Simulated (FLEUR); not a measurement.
Records of electronic-structure calculations.

## Magnetic state of free-standing square V monolayer, spacing 2.546 A from several starts

The cell holds 2 atoms: 2 V. Cell: a = 5.092 Å, b = 3.601 Å, c = 14.000 Å, α = 90.0°, β = 90.0°, γ = 45.0°. model lattice. Vacuum lies along c.

```
V
1.0
     5.09200    0.00000    0.00000
     2.54600    2.54600    0.00000
     0.00000    0.00000   14.00000
V
2
Direct
  0.00000 0.00000 0.50000
  0.50000 0.00000 0.50000
```

```
method                             : LDA (VWN); all-electron FLAPW film, Dirac cores, scalar-relativistic bands
program                            : FLEUR MaX-R8.1
settings of one run                : kmax 3.6 1/bohr, gmax 10.8 1/bohr, muffin tin radii V: 2.29 bohr, lmax V: [8, 6], hist occupations, smearing width 0.08 eV, mixer Anderson, mixing 0.03, max iterations 120, stop 2.00e-5 me/bohr³, film mode on, collinear spin, 5×10×1 k-mesh, mesh matched on, starting moments 1.5 -1.5 μB
cost                               : 5 runs, 2.1 min in all on 2 MPI ranks of Intel Xeon at 2.70GHz, shared host (the runs of this entry)
notes                              : This is the lowest of 4 finished starts, no proof of the ground state.
lowest state found                 : antiferromagnetic (initial antiferro q=(1/2,1/2,0) +-)
largest site spin moment           : 1.32 μB
next finished state                : antiferromagnetic, 16.2 meV a seeded atom higher
energy gained by spin polarisation : 33.7 meV a seeded atom
```

The lowest state found is antiferromagnetic, reached from the start antiferro q=(1/2,1/2,0) +-, with moments up to 1.32 μB. The next finished state costs 16 meV a seeded atom.

**free-standing triangular Fe monolayer, spacing 2.52 A: parallel and opposed starts**

The cell holds 1 atom: 1 Fe. Its edges and angles: a = 2.520 Å, b = 2.520 Å, c = 14.000 Å, α = 90.0°, β = 90.0°, γ = 120.0°. model lattice. Vacuum lies along c.

```
Fe
1.0
     2.52000    0.00000    0.00000
    -1.26000    2.18238    0.00000
     0.00000    0.00000   14.00000
Fe
1
Direct
  0.00000 0.00000 0.50000
```

```
method                             : LDA (VWN); all-electron FLAPW film, Dirac cores, scalar-relativistic bands
program                            : FLEUR MaX-R8.1
settings of one run                : kmax 3.63 1/bohr, gmax 10.9 1/bohr, muffin tin radii Fe: 2.26 bohr, lmax Fe: [8, 6], hist occupations, smearing width 0.05 eV, mixer Anderson, mixing 0.03, max iterations 120, stop 2.00e-5 me/bohr³, film mode on, collinear spin, 12×12×1 k-mesh, mesh matched on, starting moments 2.8 μB
cost                               : 3 runs, 69 s in all on 2 MPI ranks of Intel Xeon at 2.70GHz, shared host (the runs of this entry)
notes                              : The run is spin-polarised, with a total moment of 2.84 μB a cell. This is the lowest of 3 finished starts, no proof of the ground state.
lowest state found                 : ferromagnetic (initial ferro +)
largest site spin moment           : 2.76 μB
next finished state                : antiferromagnetic, 190 meV a seeded atom higher
energy gained by spin polarisation : 768 meV a seeded atom
```

The lowest state found is ferromagnetic, reached from the start ferro +, with moments up to 2.76 μB. The next finished state costs 190 meV a seeded atom.

[Logs and program files are shortened in this print: banners, set-up blocks, solver, clock and traceback lines can be left out without a mark of their own.]

[Logs are printed without paths, hosts, clocks, repeated set-up lines and the standing remarks that a program may print on its own settings, such as how far it seeks lower states.]

[Hosts, paths, dates, database ids (printed as entryN), source tags and the programs' standing remarks are cut or masked in the printed files.]

[Where a cell is said to come from a database of computed structures, the database is the Materials Project.]
